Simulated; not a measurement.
# Simulated STM of Pd(100)-p(2x2)-Ge surface alloy, part 2 of 3

Aim: Tersoff-Hamann images and vacuum spectra of Pd(100)-p(2x2)-Ge surface alloy.

Plane-wave DFT, PBE, built-in PAW (the session's first sound run).

So far, work function, upper face (eV): step 2 (relaxing the slab) 4.92.

## Step 3: Band densities for the images

This step: plane-wave DFT, PBE, built-in PAW; Tersoff-Hamann images.

In the Tersoff-Hamann model the current follows the density of the states between the Fermi level and the bias, at the tip's place. That density is a faint tail, so the mesh is dense, empty bands are added and converged tightly, and narrow windows give the spectrum.

input.yaml reads:

```yaml
crystal:
  lattice:
    - [5.5012907576, 0.0, 0.0]
    - [0.0, 5.5012907576, 0.0]
    - [0.0, 0.0, 23.135]
  atoms:
    - { symbol: Pd, position: [0.25, 0.25, 0.3674086881] }
    - { symbol: Pd, position: [0.25, 0.75, 0.3674086881] }
    - { symbol: Pd, position: [0.75, 0.25, 0.3674086881] }
    - { symbol: Pd, position: [0.75, 0.75, 0.3674086881] }
    - { symbol: Pd, position: [0.0, 0.0, 0.4514804409] }
    - { symbol: Pd, position: [0.0, 0.5, 0.4514804409] }
    - { symbol: Pd, position: [0.5, 0.0, 0.4514804409] }
    - { symbol: Pd, position: [0.5, 0.5, 0.4514804409] }
    - { symbol: Pd, position: [0.2497531529, 0.2497531529, 0.5393964876] }
    - { symbol: Pd, position: [0.2497531529, 0.7502468471, 0.5393964876] }
    - { symbol: Pd, position: [0.7502468471, 0.2497531529, 0.5393964876] }
    - { symbol: Pd, position: [0.7502468471, 0.7502468471, 0.5393964876] }
    - { symbol: Pd, position: [0.0, 0.0, 0.6271960125] }
    - { symbol: Pd, position: [0.0, 0.5, 0.6257696714] }
    - { symbol: Pd, position: [0.5, 0.0, 0.6257696714] }
    - { symbol: Ge, position: [0.5, 0.5, 0.6143505618] }
kpoints:
  mp_grid: { grid: [12, 12, 1] }
hamiltonian:
  xc: pbe
scf:
  occupations: { method: fermi_dirac, width: 0.05 }
  convergence: { dr2_threshold: 1.0e-09 }
  n_extra_bands: 31
efield:
  axis: 3
  dipole_correction: true
  ramp_position: 0.97
  ramp_width: 0.06
output:
  band_densities:
    - { e_range: [-0.3, 0] }
    - { e_range: [-1.0, 0] }
    - { e_range: [-2.0, 0] }
    - { e_range: [0, 0.3] }
    - { e_range: [0, 1.0] }
    - { e_range: [0, 2.0] }
    - { e_range: [-2.0, -1.8] }
    - { e_range: [-1.8, -1.6] }
    - { e_range: [-1.6, -1.4] }
    - { e_range: [-1.4, -1.2] }
    - { e_range: [-1.2, -1.0] }
    - { e_range: [-1.0, -0.8] }
    - { e_range: [-0.8, -0.6] }
    - { e_range: [-0.6, -0.4] }
    - { e_range: [-0.4, -0.2] }
    - { e_range: [-0.2, 0.0] }
    - { e_range: [0.0, 0.2] }
    - { e_range: [0.2, 0.4] }
    - { e_range: [0.4, 0.6] }
    - { e_range: [0.6, 0.8] }
    - { e_range: [0.8, 1.0] }
    - { e_range: [1.0, 1.2] }
    - { e_range: [1.2, 1.4] }
    - { e_range: [1.4, 1.6] }
    - { e_range: [1.6, 1.8] }
    - { e_range: [1.8, 2.0] }
  band_residual_tolerance: 0.0001
  dos: { projected: true, e_range: [-5, 4] }
  write_potential: true
  write_density: true
  volumetric_format: npy
```

The run is started by

```
> dft run input.yaml --threads 4 --pin off --max-ram 6144MiB --backend cpu --events-out ev --progress --plain --runs-dir out
```

Numbers of over 12 decimals in the logs are rounded to 6 here.

The log of the run:

```text
[...]
Crystal: 16 atoms, lattice volume = 700.162 Å³
Basis set: ecut = 420 eV, 13609 PW (Γ)
Bands: 173, of which v1, the nominal top of the filled ones, is band 142 counted from 1 (141 counted from 0)
Symmetry: 8 space group operations
[...]
k-points: 28 of 144
[...]
SCF iter   1: F=—  HF=-108884.223005 eV  |F-HF|=—  |Δ(HF+E_count)|=         —  Δρ=1.22e-2  dr2=1.03e1  ethr=1.77e-3  p=0.098 e·Å  D=2.53e-2 V/Å  ΔV_dip=-0.59 eV  dr2_dipole=3.31e0  V_vac-E_F(+/−)=4.42/5.01 eV  ⟨swp⟩=7.5  Hψ=19916  notcnv=0  defer=241
[...]
SCF iter  16: F=-108884.010055 eV  HF=-108884.010055 eV  |F-HF|=2.91e-10  |Δ(HF+E_count)|=   1.35e-9  Δρ=1.57e-7  dr2=3.29e-10  ethr=1.00e-12  p=0.032 e·Å  D=8.19e-3 V/Å  ΔV_dip=-0.19 eV  dr2_dipole=1.01e-11  V_vac-E_F(+/−)=4.94/5.13 eV  ⟨swp⟩=20.3  Hψ=18557  notcnv=0
SCF 1 converged in 16 iterations: F = -108884.010055 eV  dr2 = 3.29e-10
[...]
SCF converged after 16 iterations
Free energy (F): -108884.010055 eV
[...]
Internal energy: -108883.736146 eV  (E = F + TS)
E sigma→0 (E₀):  -108883.873100 eV
Entropy (-TS):   -0.273909 eV (-17.119 meV/atom)
Fermi energy:    3.237336 eV
Dipole field:    D = 0.008195 V/Å  (p = 0.031709 e·Å, saw-weighted, corrected)
Work function:   Φ+ = 4.9416 eV   Φ− = 5.1312 eV
[...]
--- Band table (eV; the first three rows and the last of 28) ---
  k-point 0: bands = [... 138 lower, 3.3032, 3.3032, 3.4214, 3.5489, 3.6412, 3.8179, 3.8179, 3.8915, ... 27 higher]
  k-point 1: bands = [... 138 lower, 3.2023, 3.3135, 3.4770, 3.4856, 3.5694, 3.6170, 3.8237, 3.9117, ... 27 higher]
  k-point 2: bands = [... 138 lower, 3.1708, 3.2848, 3.3145, 3.3368, 3.4212, 3.6643, 3.7347, 4.0566, ... 27 higher]
  k-point 27: bands = [... 138 lower, 2.6670, 2.6670, 3.1023, 3.1023, 3.1641, 3.1920, 3.2192, 3.6608, ... 27 higher]
--- Band densities, each state counted as filled ---
  window                                       electrons  max residual (eV)  cut levels
  e_range: [-0.3, 0]                           12.000000             3.8e-6           0
  e_range: [-1, 0]                             37.208333             3.8e-6           0
  e_range: [-2, 0]                             69.500000             3.8e-6           0
  e_range: [0, 0.3]                             4.902778             1.4e-5           0
  e_range: [0, 1]                               8.944444             3.4e-5           0
  e_range: [0, 2]                              13.583333             3.8e-5           0
  e_range: [-2, -1.8]                           5.680556             1.5e-6           0
  e_range: [-1.8, -1.6]                         6.069444             1.4e-6           0
  e_range: [-1.6, -1.4]                         7.055556             1.5e-6           0
  e_range: [-1.4, -1.2]                         6.638889             1.5e-6           0
  e_range: [-1.2, -1]                           6.847222             1.3e-6           0
  e_range: [-1, -0.8]                           7.444444             1.5e-6           0
  e_range: [-0.8, -0.6]                         7.069444             1.4e-6           0
  e_range: [-0.6, -0.4]                         7.222222             1.4e-6           0
  e_range: [-0.4, -0.2]                         6.638889             1.4e-6           0
  e_range: [-0.2, 0]                            8.833333             3.8e-6           0
  e_range: [0, 0.2]                             4.069444             1.0e-5           0
  e_range: [0.2, 0.4]                           1.069444             1.4e-5           0
  e_range: [0.4, 0.6]                           1.472222             3.3e-5           0
  e_range: [0.6, 0.8]                           1.388889             3.4e-5           0
  e_range: [0.8, 1]                             0.944444             3.2e-5           0
  e_range: [1, 1.2]                             0.833333             3.8e-5           0
  e_range: [1.2, 1.4]                           0.861111             1.9e-5           0
  e_range: [1.4, 1.6]                           1.152778             2.4e-5           0
  e_range: [1.6, 1.8]                           0.791667             2.6e-5           0
  e_range: [1.8, 2]                             1.000000             1.9e-5           0
```

Run time: 92 s. Hardware: 4 threads of Intel Xeon 6975P-C (Granite Rapids), shared host; peak memory 4.7 GiB; 5.9 min of CPU time.

In the SCF lines HF is the Harris–Foulkes energy and dr2 the Hartree energy of the density residual, in eV; the loop may stop once dr2 is under the threshold and the program's other checks hold. Hψ counts applications of the Hamiltonian.

This step gave:

* energy at zero smearing: -108883.8731 eV
* work function, upper face: 4.942 eV
* work function, lower face: 5.131 eV
* dipole along the normal: 0.03171 e·Å
* decay constant at -0.3 V: 1.213 Å⁻¹
* decay constant at -1 V: 1.250 Å⁻¹
* decay constant at -2 V: 1.275 Å⁻¹
* decay constant at +0.3 V: 1.149 Å⁻¹
* decay constant at +1 V: 1.109 Å⁻¹
* decay constant at +2 V: 1.009 Å⁻¹
* step between the vacuum levels: -0.1896 eV

Tip height over the top atom over a1 and a2. Constant current at the density 6.336e-05 e/Å^3, sample bias +0.3 V.

Ten even steps from '_' (2.81 Å) to '@' (3.16 Å):
```
@@@@@@%%##########################%%@@@@
@@@@%%####**********##**********####%%@@
%%%%####**++++++++++++++++++++++**####%%
######**++==------======------==++**####
####**++==--::::::::::::::::::--==++**##
####**++--::....__......__....::--++**##
####**++--::..______________..::--++**##
####**++--::__________________::--++**##
%%##**++==::..______________..::==++**##
%%####++==::..______________..::==++####
%%##**++==::..______________..::==++**##
####**++--::__________________::--++**##
####**++--::..______________..::--++**##
####**++--::....__......__....::--++**##
####**++==--::::::::::::::::::--==++**##
######**++==------======------==++**####
%%%%####**++++++++++++++++++++++**####%%
@@@@%%####**********##**********####%%@@
@@@@@@%%##########################%%@@@@
@@@@@@%%##########%%%%%%##########%%@@@@
```
Columns: a1 from 0 to 0.95; rows upwards: a2 from 0 to 0.95.

Tip height over the top atom over a1 and a2. Constant current at the density 9.753e-05 e/Å^3, sample bias -0.3 V.

Ten even steps from '_' (2.74 Å) to '@' (3.16 Å):
```
@@@@%%########%%@@@@@@@@@@%%########%%@@
%%%%%%##******##%%%%%%%%%%##******##%%%%
%%####**++++++****######****++++++**####
####**++========++++**++++========++**##
####**++==--::------==------::--==++**##
####**++==::::....::::::....::::==++**##
%%%%##**==--....__________....--==**##%%
@@@@%%**++--..______________..--++**%%@@
@@@@%%##++--::______________::--++##%%@@
@@@@%%##**==::______________::==**##%%@@
@@@@%%##++--::______________::--++##%%@@
@@@@%%**++--..______________..--++**%%@@
%%%%##**==--....__________....--==**##%%
####**++==::::....::::::....::::==++**##
####**++==--::------==------::--==++**##
####**++========++++**++++========++**##
%%####**++++++****######****++++++**####
%%%%%%##******##%%%%%%%%%%##******##%%%%
@@@@%%########%%@@@@@@@@@@%%########%%@@
@@@@%%%%######%%@@@@@@@@@@%%######%%%%@@
```
Columns: a1 from 0 to 0.95; rows upwards: a2 from 0 to 0.95.

Tip height over the top atom over a1 and a2. Constant current at the density 6.881e-06 e/Å^3, sample bias -1 V.

Values in Å, 12 rows by 16 columns, each cell a mean:
```
4.65 4.64 4.62 4.60 4.57 4.55 4.53 4.52 4.52 4.52 4.53 4.55 4.58 4.60 4.63 4.64
4.62 4.62 4.60 4.57 4.54 4.51 4.49 4.48 4.48 4.48 4.49 4.51 4.55 4.57 4.60 4.62
4.59 4.58 4.56 4.53 4.49 4.46 4.43 4.41 4.41 4.42 4.43 4.46 4.50 4.54 4.56 4.58
4.56 4.55 4.52 4.48 4.43 4.39 4.35 4.33 4.32 4.33 4.36 4.40 4.45 4.49 4.53 4.55
4.54 4.53 4.50 4.46 4.40 4.34 4.29 4.26 4.25 4.26 4.30 4.35 4.42 4.47 4.51 4.53
4.53 4.52 4.49 4.45 4.38 4.32 4.26 4.22 4.21 4.23 4.27 4.33 4.40 4.45 4.50 4.52
4.54 4.52 4.49 4.45 4.39 4.33 4.28 4.24 4.23 4.25 4.28 4.34 4.41 4.46 4.50 4.53
4.55 4.54 4.51 4.47 4.42 4.37 4.33 4.30 4.29 4.30 4.33 4.38 4.43 4.48 4.52 4.54
4.58 4.57 4.54 4.51 4.46 4.43 4.40 4.38 4.37 4.38 4.40 4.43 4.48 4.51 4.55 4.57
4.61 4.60 4.58 4.56 4.52 4.49 4.47 4.46 4.45 4.46 4.47 4.50 4.53 4.56 4.59 4.61
4.64 4.63 4.61 4.59 4.56 4.54 4.52 4.51 4.51 4.51 4.52 4.54 4.57 4.59 4.62 4.63
4.65 4.65 4.63 4.61 4.58 4.56 4.54 4.53 4.53 4.53 4.54 4.56 4.59 4.61 4.63 4.65
```
Columns: a1 from 0 to 0.95; rows upwards: a2 from 0 to 0.95.

Tip height over the top atom over a1 and a2. Constant current at the density 9.125e-06 e/Å^3, sample bias -2 V.

Ten even steps from '0' (4.29 Å) to '9' (4.61 Å):
```
99998887777777888999
99988877776777788899
99888776666666778889
88887665555555667888
88876654444444566788
88776543322233456778
77765432211122345677
77765432100012345677
77765421000001245677
77665421000001245667
77765421000001245677
77765432100012345677
77765432211122345677
88776543322233456778
88876654444444566788
88887665555555667888
99888776666666778889
99988877776777788899
99998887777777888999
99998887777777888999
```
Columns: a1 from 0 to 0.95; rows upwards: a2 from 0 to 0.95.

Density over a1 and a2. Constant height 4.5 Å over the top atom, sample bias -2 V.

Ten even steps from '0' (0.54 × 1e-5 e/Å³) to '9' (1.23 × 1e-5 e/Å³):
```
99988776666666778899
99887766655566677889
88877655555555567788
88776554444444556778
77765443332333445677
77655432221222345567
76654322111112234566
66654321000001234566
66554321000001234556
66554211000001124556
66554321000001234556
66654321000001234566
76654322111112234566
77655432221222345567
77765443332333445677
88776554444444556778
88877655555555567788
99887766655566677889
99988776666666778899
99988777666667778899
```
Columns: a1 from 0 to 0.95; rows upwards: a2 from 0 to 0.95.

The local density of states 4 A over the top atom by energy, zero at the Fermi level; values in e/(Å³ eV):

| energy (eV) | mean over the cell | over Ge (atom 16) | over Pd (atom 13) |
| --- | --- | --- | --- |
| -1.90 | 3.3e-6 | 4.4e-6 | 2.2e-6 |
| -1.70 | 4.4e-6 | 2.3e-6 | 7.1e-6 |
| -1.50 | 4.8e-6 | 2.6e-6 | 5.3e-6 |
| -1.30 | 7.7e-6 | 5.7e-6 | 6.9e-6 |
| -1.10 | 2.3e-5 | 2.1e-5 | 1.6e-5 |
| -0.90 | 1.4e-5 | 8.3e-6 | 1.9e-5 |
| -0.70 | 2.1e-5 | 6.3e-6 | 4.6e-5 |
| -0.50 | 3.0e-5 | 9.2e-6 | 5.6e-5 |
| -0.30 | 2.3e-5 | 1.4e-5 | 3.1e-5 |
| -0.10 | 3.2e-5 | 1.8e-5 | 4.1e-5 |
| 0.10 | 2.5e-5 | 1.7e-5 | 3.3e-5 |
| 0.30 | 1.3e-5 | 1.3e-5 | 1.3e-5 |
| 0.50 | 4.0e-5 | 3.6e-5 | 3.7e-5 |
| 0.70 | 4.4e-5 | 1.8e-5 | 6.5e-5 |
| 0.90 | 3.7e-5 | 4.6e-5 | 3.1e-5 |
| 1.10 | 2.7e-5 | 2.1e-5 | 4.2e-5 |
| 1.30 | 5.3e-5 | 3.9e-5 | 5.9e-5 |
| 1.50 | 8.1e-5 | 6.0e-5 | 7.8e-5 |
| 1.70 | 8.6e-5 | 5.3e-5 | 1.3e-4 |
| 1.90 | 1.5e-4 | 1.1e-4 | 1.9e-4 |

States from -2 to 0 eV. Table of planar mean of the window's density by height over the top atom:

| height over the top atom (Å) | planar mean of the window's density (e/Å³) |
| --- | --- |
| 1.50 | 0.0192 |
| 1.75 | 0.0101 |
| 2.00 | 0.00528 |
| 2.25 | 0.00278 |
| 2.50 | 0.00147 |
| 2.75 | 7.8e-4 |
| 3.00 | 4.2e-4 |
| 3.25 | 2.2e-4 |
| 3.50 | 1.2e-4 |
| 3.75 | 6.2e-5 |
| 4.00 | 3.3e-5 |
| 4.25 | 1.7e-5 |
| 4.50 | 9.1e-6 |
| 4.75 | 4.8e-6 |
| 5.00 | 2.5e-6 |
| 5.25 | 1.3e-6 |
| 5.50 | 7.1e-7 |
| 5.75 | 3.7e-7 |
| 6.00 | 2.0e-7 |
| 6.25 | 1.1e-7 |
| 6.50 | 5.6e-8 |
| 6.75 | 3.0e-8 |
| 7.00 | 1.6e-8 |

Projected DOS per atom over height of the atomic layer and energy from the Fermi level. Layers: Pd4 Pd4 Pd4 GePd3 from below.

Ten even steps from '0' (0.01 states/eV) to '9' (2.74 states/eV), each cell a mean:
```
0000
0000
0000
0000
0000
0000
0000
0001
1001
6643
8877
9758
8568
9568
9558
7996
5664
5575
5664
5872
2882
0342
```
Columns: height of the atomic layer (Å) from 8.5 to 14.4; rows upwards: energy from the Fermi level (eV) from -4.97 to 3.92.

Band density in the ca plane at fractional y = 0.500, with atoms of Pd and Ge within 0.2 Å of it.

Ten steps, logarithmic in the rise over the least value, from '0' (0.00 Å⁻³) to '9' (0.56 Å⁻³), each cell a mean:
```
00000000000269997300002577764210000000000000
00000011110147775200001354543210000000000000
00000111111023443101100122322100000000000000
00000111111011111011100011111000000000000000
00000111111124442101000111111000000000000000
00000111100257775200001112221000000000000000
00000011101369997310000101221000000000000000
00000011001369997310000100221100000000000000
00000011101258886300001111221000000000000000
00000111110135654100001111211000000000000000
00000111111012221011100011111000000000000000
00000111111012221001100111221100000000000000
00000111110135664200001244442100000000000000
00000011100258986300002576654210000000000000
00000000001269996310003688864210000000000000
```
Columns run along c (16.0 Å, from fractional 0.23 to 0.92 of the cell), rows up along a (5.5 Å). Atoms in or near the plane, at fractional coordinates: Pd at (0.45, 0.00), Pd at (0.45, 0.50), Pd at (0.63, 0.00), Ge at (0.61, 0.50).

Band density in the ca plane at fractional y = 0.500, with atoms of Pd and Ge within 0.2 Å of it.

Ten steps, logarithmic in the rise over the least value, from '0' (0.0 Å⁻³) to '9' (1.4 Å⁻³), each cell a mean:
```
00000011111369997410003699874210000000000000
00000111111247775211101466764210000000000000
00000122221124442111110233432100000000000000
00000122221112221011110112221100000000000000
00000122221124442111111112211000000000000000
00000112211247875210111112221000000000000000
00000111111369997410011111221000000000000000
00000011111379998410011100221000000000000000
00000111111258986310011112221000000000000000
00000112211135654211111112211000000000000000
00000122221112321111111111211000000000000000
00000122221112321111110122332100000000000000
00000112211135654211101355553100000000000000
00000111111258986310002687864210000000000000
00000011111379998410013799975210000000000000
```
Columns run along c (16.0 Å, from fractional 0.23 to 0.92 of the cell), rows up along a (5.5 Å). Atoms in or near the plane, at fractional coordinates: Pd at (0.45, 0.00), Pd at (0.45, 0.50), Pd at (0.63, 0.00), Ge at (0.61, 0.50).

Band density in the ca plane at fractional y = 0.500, with atoms of Pd and Ge within 0.2 Å of it.

Ten steps, logarithmic in the rise over the least value, from '0' (0.0 Å⁻³) to '9' (3.0 Å⁻³), each cell a mean:
```
00000011111368886410013799974210000000000000
00000112211246764211112478753100000000000000
00000112221123432111111245432100000000000000
00000122221112221111111122221000000000000000
00000122221123432111111112211000000000000000
00000112211246764211111112221000000000000000
00000011111368887410011111221000000000000000
00000011111379997410011110221000000000000000
00000011111257875311111112221000000000000000
00000112221134553211111112211000000000000000
00000122221112321111111112211000000000000000
00000122221112321111111133321100000000000000
00000112221135653211111356643100000000000000
00000011111257876311013689864200000000000000
00000011111369997410014799985210000000000000
```
Columns run along c (16.0 Å, from fractional 0.23 to 0.92 of the cell), rows up along a (5.5 Å). Atoms in or near the plane, at fractional coordinates: Pd at (0.45, 0.00), Pd at (0.45, 0.50), Pd at (0.63, 0.00), Ge at (0.61, 0.50).

By hand: a state at energy E under a flat barrier decays with κ = 0.512 √(barrier in eV) Å⁻¹. For the window at +0.3 V the mean barrier is 4.94 − (+0.15) = 4.79 eV, so κ = 1.12 Å⁻¹ for states at the zone centre; the fit gives 1.15 Å⁻¹. It is larger, as for states with momentum along the surface, which decay faster.

Over the biases and setpoints the corrugation runs from 0.13 to 0.64 Å.

(Continued in part 3 of 3.)

[Logs are printed without paths, hosts, clocks, repeated set-up lines and the standing remarks that a program may print on its own settings, such as how far it seeks lower states.]

[Hosts, paths, dates, database ids (printed as entryN), source tags and the programs' standing remarks are cut or masked in the printed files.]
